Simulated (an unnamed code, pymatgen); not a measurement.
**Powder pattern of CuGe**

Space group P4/nmm (no. 129, origin choice 1), a = 3.9323 Å, c = 3.6952 Å.

```
site  atom    x  y       z
  2c    Ge  1/2  0  0.5005
  2a    Cu    0  0       0
```

A made-up structure: cell and coordinates come from a PBEsol relaxation of a made-up starting structure.

Give the powder pattern for Cu Kα (mean) X-rays, λ = 1.54184 Å, 2θ from 10° to 125° (lines of intensity 1 or more; isotropic B of 1.09 Å² (Ge) and 1.16 Å² (Cu)).

```tsv
2θ (°)	d (Å)	I	hkl
40.605	2.2218	100.0	111
46.170	1.9661	33.1	200
49.322	1.8476	13.3	002
67.354	1.3903	8.7	220
69.860	1.3464	15.3	202
81.706	1.1786	17.7	311
86.399	1.1262	7.4	113
87.889	1.1109	7.1	222
103.293	0.9831	2.4	400
113.129	0.9238	1.1	004
118.081	0.8990	4.3	331
122.507	0.8793	4.3	420
123.515	0.8751	8.6	313
```

The strongest lines are 111 at 40.60°, 200 at 46.17° and 311 at 81.71°. Calculated with pymatgen: kinematic powder X-ray diffraction, neutral independent atoms without anomalous dispersion, Lorentz-polarisation factor of an unpolarised beam without monochromator.

Intensity goes as |F|² × multiplicity × Lorentz-polarisation factor, with F = Σ f exp(−B s²) × Σ exp 2πi(hx + ky + lz) over the elements, s = sin θ/λ (f in electrons):

| hkl | s (Å⁻¹) | Ge: f·T × phase sum | Cu: f·T × phase sum | abs F | m | LP | I |
| --- | --- | --- | --- | --- | --- | --- | --- |
| 111 | 0.225 | 23.34 × (2.00) | 21.32 × (2.00) | 89.3 | 8 | 14.0 | 100.0 |
| 311 | 0.424 | 15.12 × (2.00) | 12.85 × (2.00) | 55.9 | 16 | 3.2 | 17.7 |
| 113 | 0.444 | 14.40 × (2.00) | 12.15 × (2.00) | 53.1 | 8 | 2.9 | 7.4 |

For 111, |F| is 100 % of what all atoms in phase would give; for 113 it is 100 %.

Q: Which lines appear with neutrons of λ = 1.225 Å between 5° and 80°, and how strong are they (lines of intensity 0.5 or more; isotropic B of 0.88 Å² (Ge) and 1 Å² (Cu))?

| 2θ (°) | d (Å) | I | hkl |
| --- | --- | --- | --- |
| 32.005 | 2.2218 | 100.0 | 111 |
| 36.302 | 1.9661 | 38.6 | 200 |
| 38.721 | 1.8476 | 16.9 | 002 |
| 52.279 | 1.3903 | 18.1 | 220 |
| 54.119 | 1.3464 | 33.6 | 202 |
| 62.625 | 1.1786 | 49.7 | 311 |
| 65.895 | 1.1262 | 22.4 | 113 |
| 66.920 | 1.1109 | 21.7 | 222 |
| 77.078 | 0.9831 | 8.1 | 400 |

The strongest lines are 111 at 32.01°, 311 at 62.62° and 200 at 36.30°. Calculated with pymatgen: kinematic powder neutron diffraction, constant wavelength, bound coherent scattering lengths of natural elements, Lorentz factor 1/(sin² θ cos θ), nuclear scattering alone.

Intensity goes as |F|² × multiplicity × Lorentz factor, with F = Σ b exp(−B s²) × Σ exp 2πi(hx + ky + lz) over the elements, s = sin θ/λ (b in fm):

| hkl | s (Å⁻¹) | Ge: b·T × phase sum | Cu: b·T × phase sum | abs F | m | L | I |
| --- | --- | --- | --- | --- | --- | --- | --- |
| 111 | 0.225 | 7.83 × (2.00) | 7.34 × (2.00) | 30.3 | 8 | 13.7 | 100.0 |
| 222 | 0.450 | 6.85 × (2.00) | 6.30 × (2.00) | 26.3 | 8 | 3.9 | 21.7 |
| 400 | 0.509 | 6.52 × (2.00) | 5.96 × (2.00) | 25.0 | 4 | 3.3 | 8.1 |

For 111, |F| is 100 % of what all atoms in phase would give; for 400 it is 100 %.

Scattering powers: Ge Z = 32, b = 8.185 fm and Cu Z = 29, b = 7.718 fm.

Run times and hardware (CuGe), all on 4 threads of Arm Neoverse V1, shared host:

| program | run | level | atoms | k-mesh | cutoff | wall time |
| --- | --- | --- | --- | --- | --- | --- |
| pymatgen | X-ray powder pattern | – | – | – | – | 1.5 s |
| pymatgen | neutron powder pattern | – | – | – | – | 1.4 s |
| unnamed code | cell relaxation | PBEsol, spin-polarised | 4 | 7×7×7 | 420 eV | 17 s |

[Logs are printed without paths, hosts, clocks, repeated set-up lines and the standing remarks that a program may print on its own settings, such as how far it seeks lower states.]

[A formula made up here can match a known compound.]
